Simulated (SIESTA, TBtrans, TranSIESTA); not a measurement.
# 2 layers of CaO(001) between Pb(100) leads: electron transport, part 2 of 2

Wanted: T(E) and the current-voltage curve of 2 layers of CaO(001) between Pb(100) leads. The current runs along the third cell vector; the first and last atoms are layers of the leads.

SIESTA 5.4.2, TranSIESTA 5.4.2 and TBtrans 5.4.2; PBE, numerical atomic orbitals (DZP), PseudoDojo norm-conserving files converted to PSML; Green functions with half-infinite leads (the session's first sound run).

So far. Step 2 (The electrode): SIESTA lists orbital radii in bohr. The longest on the lead's atoms, 7.64 bohr, is 4.04 Å, so two such orbitals overlap up to 8.09 Å; the nearest atoms of layers two apart are 12.82 Å apart. The projectors of the pseudopotentials let the Hamiltonian reach a little farther than the overlap. Step 3 (The junction at zero bias): The open region is not held to a fixed charge; it ends 0.0053 electron over neutrality, which is small.

## (4) Transmission at zero bias

This step: PBE, numerical atomic orbitals (DZP), PseudoDojo norm-conserving files converted to PSML; open system by non-equilibrium Green functions (TBtrans 5.4.2).

With the Hamiltonian fixed, the transmission follows on an energy grid along the real axis; no further self-consistency is needed.

Input file TBT.fdf:

```
TS.Voltage 0 eV
%block TBT.k
  14 0 0 0.0
  0 14 0 0.0
  0 0 1 0.0
%endblock TBT.k
%block TBT.Contour.line
  from -1.02 eV to 1.02 eV
  delta 0.04 eV
  method mid-rule
%endblock TBT.Contour.line
TBT.T.Bulk true
TBT.DOS.Gf true
TBT.T.Eig 0
TBT.Elecs.Eta 0.0001 eV
%include DEV.fdf
```

Started as:

```console
> OMP_NUM_THREADS=1 mpirun -n 4 tbtrans TBT.fdf > main.tbt0.out
```

The log of the run:

```text
[set-up: chosen lines alone; mixer, timer, moment and ruler lines and repeats of a warning are left out throughout]
                           *  WELCOME TO TBtrans  *
reinit: Reading from file TBT.fdf
reinit: System Label: DEV
tbt: Number of transport k-points = 100
tbt: Electronic temperature (reference)             =  300.0000 K
tbt: No applied bias
tbt:           >> Electrodes <<
tbt: >> Left
tbt:   Chemical shift                               =    0.000000 eV
tbt:   Electronic temperature                       =  300.000000 K
tbt:   Electrode self-energy imaginary Eta          =  0.1000E-03 eV
tbt: >> Right
tbt:   Chemical shift                               =    0.000000 eV
tbt:   Electronic temperature                       =  300.000000 K
tbt:   Electrode self-energy imaginary Eta          =  0.1000E-03 eV
ts:              >> TBtrans contour <<
 Left principal cell is perfect!
 Right principal cell is perfect!
Region (8): [A]-device
  [ 5 -- 12 ]
  [ 1 -- 4 ]
  [ 13 -- 16 ]
  [ 8 -- 12 ]
Region (3): [TRI] device region
tbt: [memory] sum of electrode and sparse: 5.820 MB
tbt: Estimated file size of DEV.TBT.nc: 5.124 MB
[...]
Currents (ensure entire Fermi function window):
Left -> Right, V [V] / I [A]:  0.00000     V /  0.00000     A
Left -> Right, V [V] / P [W]:  0.00000     V /  0.00000     W
```

Elapsed: 39 s, on 4 MPI ranks of Intel Xeon Platinum 8375C at 2.90GHz (Ice Lake), shared host; peak memory 0.2 GiB.

This step gave:

| Item | Value |
| --- | --- |
| transmission at the Fermi level | 0.09765 |
| open channels of the lead | 1.505 |
| conductance | 0.09670 G₀ |
| conductance per area | 5.92e13 S/m² |
| thermopower | 10.14 μV/K |

One spin. Transmission against energy, zero at the Fermi level:

| energy (eV) | transmission |
| --- | --- |
| -1.000 | 0.0926 |
| -0.920 | 0.102 |
| -0.880 | 0.103 |
| -0.800 | 0.0957 |
| -0.720 | 0.0888 |
| -0.640 | 0.0817 |
| -0.600 | 0.0782 |
| -0.520 | 0.0844 |
| -0.440 | 0.0938 |
| -0.360 | 0.0999 |
| -0.320 | 0.101 |
| -0.240 | 0.105 |
| -0.200 | 0.120 |
| -0.160 | 0.110 |
| -0.120 | 0.120 |
| -0.040 | 0.102 |
| 0.000 | 0.0976 |
| 0.040 | 0.0916 |
| 0.120 | 0.0778 |
| 0.160 | 0.0725 |
| 0.200 | 0.101 |
| 0.240 | 0.0700 |
| 0.320 | 0.0631 |
| 0.360 | 0.0631 |
| 0.440 | 0.0664 |
| 0.520 | 0.0673 |
| 0.600 | 0.0621 |
| 0.640 | 0.0598 |
| 0.720 | 0.0567 |
| 0.800 | 0.0632 |
| 0.880 | 0.0559 |
| 0.920 | 0.0572 |
| 1.000 | 0.0634 |

At the mean Fermi level; k in fractions of b1, b2. Transmission by k, the first 40 of 100 rows:

```
      k1       k2    weight         t
 -0.4286        0    0.0102  0.001378
 -0.3571        0    0.0102   0.02139
 -0.2857        0    0.0102   0.05256
 -0.2143        0    0.0102    0.0817
 -0.1429        0    0.0102    0.3649
-0.07143        0    0.0102    0.5374
       0        0  0.005102    0.5696
     0.5        0  0.005102  6.84e-12
 -0.4286  0.07143    0.0102  0.001357
 -0.3571  0.07143    0.0102    0.0208
 -0.2857  0.07143    0.0102   0.05149
 -0.2143  0.07143    0.0102   0.07979
 -0.1429  0.07143    0.0102    0.4004
-0.07143  0.07143    0.0102    0.5127
       0  0.07143    0.0102    0.5374
 0.07143  0.07143    0.0102    0.5127
  0.1429  0.07143    0.0102    0.4004
  0.2143  0.07143    0.0102   0.07979
  0.2857  0.07143    0.0102   0.05149
  0.3571  0.07143    0.0102    0.0208
  0.4286  0.07143    0.0102  0.001357
     0.5  0.07143    0.0102  5.78e-12
 -0.4286   0.1429    0.0102   8.09e-4
 -0.3571   0.1429    0.0102    0.0191
 -0.2857   0.1429    0.0102    0.0581
 -0.2143   0.1429    0.0102     0.113
 -0.1429   0.1429    0.0102    0.4415
-0.07143   0.1429    0.0102    0.4004
       0   0.1429    0.0102    0.3649
 0.07143   0.1429    0.0102    0.4004
  0.1429   0.1429    0.0102    0.4415
  0.2143   0.1429    0.0102     0.113
  0.2857   0.1429    0.0102    0.0581
  0.3571   0.1429    0.0102    0.0191
  0.4286   0.1429    0.0102   8.09e-4
     0.5   0.1429    0.0102  4.23e-12
 -0.4286   0.2143    0.0102  1.11e-11
 -0.3571   0.2143    0.0102   0.01299
 -0.2857   0.2143    0.0102    0.4577
 -0.2143   0.2143    0.0102   0.01699
```

Mulliken DOS an atom, one spin over height of the atomic layer and energy from the Fermi level.

Ten even steps from '_' (0.025 states/eV) to '@' (0.485 states/eV), each cell a mean:
```
****____****
++**____**++
**##____##**
**##____##**
++##____##++
++**____**++
==**____**==
==**____**==
++@@____@@++
==**____**==
==**____**==
++**____**++
++##____##++
==**____**==
==++____++==
==++____++==
==++____++==
==++____++==
==++____++==
++**____**++
++**____**++
==++____++==
```
Columns: height of the atomic layer (Å) from 11.3 to 23.9; rows upwards: energy from the Fermi level (eV) from -1 to 1.

One spin. Table of open channels of the lead by energy, zero at the Fermi level:

energy (eV), open channels of the lead and a bar from the least value:
```
   -1.000       1.18 
   -0.920       1.38 ##########
   -0.880       1.38 ##########
   -0.800       1.34 ########
   -0.720       1.32 #######
   -0.640       1.38 ##########
   -0.600       1.42 ############
   -0.520       1.46 ##############
   -0.440       1.46 ##############
   -0.360       1.48 ###############
   -0.320       1.48 ###############
   -0.240       1.52 #################
   -0.160       1.55 ##################
   -0.120       1.50 ################
   -0.040       1.50 ################
    0.000       1.50 ################
    0.040       1.50 ################
    0.120       1.46 ##############
    0.160       1.50 ################
    0.240       1.50 ################
    0.320       1.50 ################
    0.360       1.51 ################
    0.440       1.62 #####################
    0.520       1.64 ######################
    0.600       1.76 ############################
    0.640       1.76 ############################
    0.720       1.80 ##############################
    0.800       1.80 ##############################
    0.880       1.74 ###########################
    0.920       1.74 ###########################
    1.000       1.78 #############################
```

One spin; device region. Density of states, device against energy, zero at the Fermi level; read off at these points:

```
energy (eV)  density of states, device (states/eV)
     -1.000                                   1.12
     -0.920                                   1.27
     -0.800                                   1.36
     -0.760                                   1.39
     -0.720                                   1.24
     -0.600                                   1.19
     -0.520                                   1.15
     -0.440                                   1.13
     -0.320                                   1.12
     -0.240                                   1.23
     -0.160                                   1.32
     -0.120                                   1.45
     -0.040                                   1.29
      0.000                                   1.28
      0.040                                   1.27
      0.160                                   1.20
      0.200                                   2.44
      0.240                                   1.22
      0.280                                   1.35
      0.320                                   1.17
      0.440                                   1.21
      0.520                                   1.24
      0.600                                   1.41
      0.720                                   1.40
      0.760                                   1.69
      0.800                                   1.39
      0.920                                   1.30
      1.000                                   1.37
```

The conductance is 0.0967 G0. The thermopower is positive, since T(E) falls through the Fermi level. By hand: With G0 = 2e²/h = 77.48 µS, G = 0.0967 × 77.48 µS = 7.49 µS, a resistance of 133 kΩ a cell. Mott's formula S = −(π²k²T/3e) d ln T/dE has the factor 7.33 µV/K × eV at 300 K; T(−0.05 eV) = 0.1024 and T(+0.05 eV) = 0.08978 give a slope of -1.32 per eV and S ≈ 9.65 µV/K, against 10.1 from the full integral. Per area that is a resistance of 0.0169 Ω µm², or 15.8 fΩ m² once the contact resistance of the lead's 1.504 channels (thermal mean) is taken off.

## (5) The open system under bias

This step: PBE, numerical atomic orbitals (DZP), PseudoDojo norm-conserving files converted to PSML; open system by non-equilibrium Green functions (TranSIESTA 5.4.2).

The lower lead's level is set to -0.15 eV and the upper one's to +0.15 eV. The run starts from the density of the voltage before, since a large jump in bias often fails to converge.

Input file DEV.fdf:

```
SystemLabel DEV
NumberOfAtoms 16
NumberOfSpecies 3
%block ChemicalSpeciesLabel
  1 82 Pb
  2 8 O
  3 20 Ca
%endblock ChemicalSpeciesLabel
LatticeConstant 1.0 Ang
%block LatticeVectors
  3.556747 0.000000 0.000000
  0.000000 3.556747 0.000000
  0.000000 0.000000 35.215000
%endblock LatticeVectors
AtomicCoordinatesFormat Ang
%block AtomicCoordinatesAndAtomicSpecies
  0.000000 0.000000 1.257500 1
  1.778374 1.778374 3.772500 1
  0.000000 0.000000 6.287500 1
  1.778374 1.778374 8.802500 1
  0.000000 0.000000 11.317500 1
  1.778374 1.778374 13.832500 1
  1.778374 1.778374 16.432500 2
  0.000000 0.000000 16.432500 3
  0.000000 0.000000 18.782500 2
  1.778374 1.778374 18.782500 3
  0.000000 0.000000 21.382500 1
  1.778374 1.778374 23.897500 1
  0.000000 0.000000 26.412500 1
  1.778374 1.778374 28.927500 1
  0.000000 0.000000 31.442500 1
  1.778374 1.778374 33.957500 1
%endblock AtomicCoordinatesAndAtomicSpecies
XC.Functional GGA
XC.Authors PBE
PAO.BasisSize DZP
PAO.EnergyShift 0.01 Ry
PAO.SplitNorm 0.15
Mesh.Cutoff 300 Ry
ElectronicTemperature 300 K
Spin non-polarized
MaxSCFIterations 120
SCF.MustConverge true
SCF.DM.Tolerance 0.002
SCF.H.Tolerance 0.03 eV
TS.SCF.DM.Tolerance 0.0001
TS.SCF.H.Tolerance 3.675e-04 Ry
SCF.Mixer.Method Pulay
SCF.Mixer.Weight 0.05
SCF.Mixer.History 4
WriteMullikenPop 1
%block kgrid.MonkhorstPack
  8 0 0 0.0
  0 8 0 0.0
  0 0 2 0.0
%endblock kgrid.MonkhorstPack
%block TS.Elecs
  Left
  Right
%endblock TS.Elecs
%block TS.Elec.Left
  HS ELEC.TSHS
  DM-init bulk
  chemical-potential Left
  semi-inf-direction -A3
  electrode-position 1
  bulk true
  Eta 0.0001 eV
  Out-of-core true
  tbt.Out-of-core false
%endblock TS.Elec.Left
%block TS.Elec.Right
  HS ELEC.TSHS
  DM-init bulk
  chemical-potential Right
  semi-inf-direction +A3
  electrode-position end -1
  bulk true
  Eta 0.0001 eV
  Out-of-core true
  tbt.Out-of-core false
%endblock TS.Elec.Right
%block TS.ChemPots
  Left
  Right
%endblock TS.ChemPots
%block TS.ChemPot.Left
  mu V/2
  contour.eq
    begin
      C-Left
      T-Left
    end
%endblock TS.ChemPot.Left
%block TS.Contour.C-Left
  part circle
  from -70.0 eV + V/2 to -10 kT + V/2
  points 40
  method g-legendre
%endblock TS.Contour.C-Left
%block TS.Contour.T-Left
  part tail
  from prev to inf
  points 10
  method g-fermi
%endblock TS.Contour.T-Left
%block TS.ChemPot.Right
  mu -V/2
  contour.eq
    begin
      C-Right
      T-Right
    end
%endblock TS.ChemPot.Right
%block TS.Contour.C-Right
  part circle
  from -70.0 eV - V/2 to -10 kT - V/2
  points 40
  method g-legendre
%endblock TS.Contour.C-Right
%block TS.Contour.T-Right
  part tail
  from prev to inf
  points 10
  method g-fermi
%endblock TS.Contour.T-Right
TS.Elecs.Neglect.Principal true
TS.Contours.Eq.Pole 2.5 eV
%block TS.Contours.nEq
  neq
%endblock TS.Contours.nEq
%block TS.Contour.nEq.neq
  part line
  from -|V|/2 - 5 kT to |V|/2 + 5 kT
  delta 0.02 eV
  method mid-rule
%endblock TS.Contour.nEq.neq
Diag.ParallelOverK true
SaveElectrostaticPotential true
DM.UseSaveDM true
SolutionMethod transiesta
TS.Voltage -0.3 eV
TS.SCF.dQ.Converge false
TS.Contours.nEq.Eta 0.005 eV
```

Started as:

```console
> OMP_NUM_THREADS=1 mpirun -n 4 siesta DEV.fdf > main.scf-0.3.out
```

The log of the run:

```text
[set-up: chosen lines alone; mixer, timer, moment and ruler lines and repeats of a warning are left out throughout]
                           *  WELCOME TO SIESTA  *
reinit: Reading from file DEV.fdf
reinit: System Label: DEV
Semicore shell(s) with 10 electrons included in the valence for Pb
Semicore shell(s) with  8 electrons included in the valence for Ca
# WARNING: This information might be incomplete!
siesta: System type = bulk
initatomlists: Number of atoms, orbitals, and projectors:     16   260   278
redata: Spin configuration                          = none
redata: Mesh Cutoff                                 =   300.0000 Ry
redata: Max. number of SCF Iter                     =      120
Total number of electrons:   200.000000
siesta: k-grid: Number of k-points = 77
Electrode: Left has very few k-points in the semi-infinite direction, at least 20 is recommended.
ts: Voltage                                         =   -0.3000 Volts
ts: Electronic temperature                          =  300.000000 K
ts: Solution method                                 =    BTD
ts:           >> Electrodes <<
ts: >> Left
ts:   Semi-infinite direction for electrode         = negative wrt. E3
ts:   Chemical shift                                =   -0.150000 eV
ts:   Electronic temperature                        =  300.000000 K
ts:   Bulk H, S in electrode region                 =    T
ts: >> Right
ts:   Semi-infinite direction for electrode         = positive wrt. E3
ts:   Chemical shift                                =    0.150000 eV
ts:   Electronic temperature                        =  300.000000 K
ts:   Bulk H, S in electrode region                 =    T
ts:            >> Residual contour <<
ts:    Number of poles                              =   16
ts:    Number of poles                              =   16
ts:          >> Equilibrium contour <<
ts:         >> non-Equilibrium contour <<
 Left principal cell is perfect!
 Right principal cell is perfect!
Attempting to read DM, EDM from TSDE file... Succeeded...
                     *  WELCOME TO TRANSIESTA  *
InitMesh: MESH = 40 x 40 x 384 = 614400
InitMesh: Mesh cutoff (required, used) =   300.000   328.631 Ry
[...]
transiesta: Charge distribution, target =    200.00000
Total charge                  [Q]  :    200.00502
Device                        [D]  :     87.24780
Left                          [E1] :    55.25091
Left                 / device [C1] :     0.75315
Right                         [E2] :    55.25091
Right                / device [C2] :     0.75315
Other                         [O]  :      0.74909
Excess charge                [dQ]  :  5.01982E-03
ts-q:         D        E1        C1        E2        C2         dQ
ts-q:    87.355    55.251    -0.056    55.251     1.026 -0.424E+00
[...]
iscf     Eharris(eV)        E_KS(eV)     FreeEng(eV)     dDmax    Ef(eV) dHmax(eV)
ts-scf:    1   -30233.302268   -30300.704261   -30300.704261  0.233301 -3.498649 47.749931
ts-q:   159.573    55.251     1.011    55.251  -138.589 -0.668E+02
ts-scf:    2   295012.512416    63567.859522    63567.859522113.500707 -3.498649**********
[... further lines left out ...]
ts-scf:  118    -6605.969260   -21002.057998   -21002.057998103.069399 -3.498649882.602535
ts-q:   100.947    55.251    -9.910    55.251    -7.614 -0.533E+01
ts-scf:  119   -32650.021861   -29657.375617   -29657.375617135.260850 -3.498649295.359868
ts-q:   109.610    55.251   -19.564    55.251   -10.584 -0.929E+01
ts-scf:  120   -29067.295204   -29688.837201   -29688.837201 47.839376 -3.498649218.266322
SCF_NOT_CONV: SCF did not converge in maximum number of steps (required).
[...]
Stopping Program from Node:    3
```

The job ended after 20 min (4 MPI ranks; peak memory 1.1 GiB).

The run stopped without converging, so none of its numbers is a property of the system.

Under bias the cycle did not settle; smaller steps in voltage or gentler mixing are the usual cure. The sweep ends here.

## (6) Results

```yaml
conductance_first_run: 0.0967 G₀
```

What this shows: The zero-bias conductance is 0.0967 G0; for this first case no current-voltage curve was obtained, because fewer than two biased runs ended. The junction passes 6.4 % of what the lead's channels allow. The geometry stands as built, unrelaxed; at zero bias the first case bears forces up to 1.1 eV/Å on atoms away from the electrode layers. The transverse mesh and the energy step were not refined, so the conductance is not shown to be converged. TranSIESTA warns that the electrodes have fewer than the 20 k-points along the current that it recommends. The barrier is strained to the lead's lattice, with one termination and registry; semilocal functionals give it too small a gap. Spin-orbit coupling is left out.

[Logs are printed without paths, hosts, clocks, repeated set-up lines and the standing remarks that a program may print on its own settings, such as how far it seeks lower states.]

[Hosts, paths, dates, database ids (printed as entryN), source tags and the programs' standing remarks are cut or masked in the printed files.]

[The hand estimate by Mott's formula is printed only where it lies within 25 % of the full integral.]
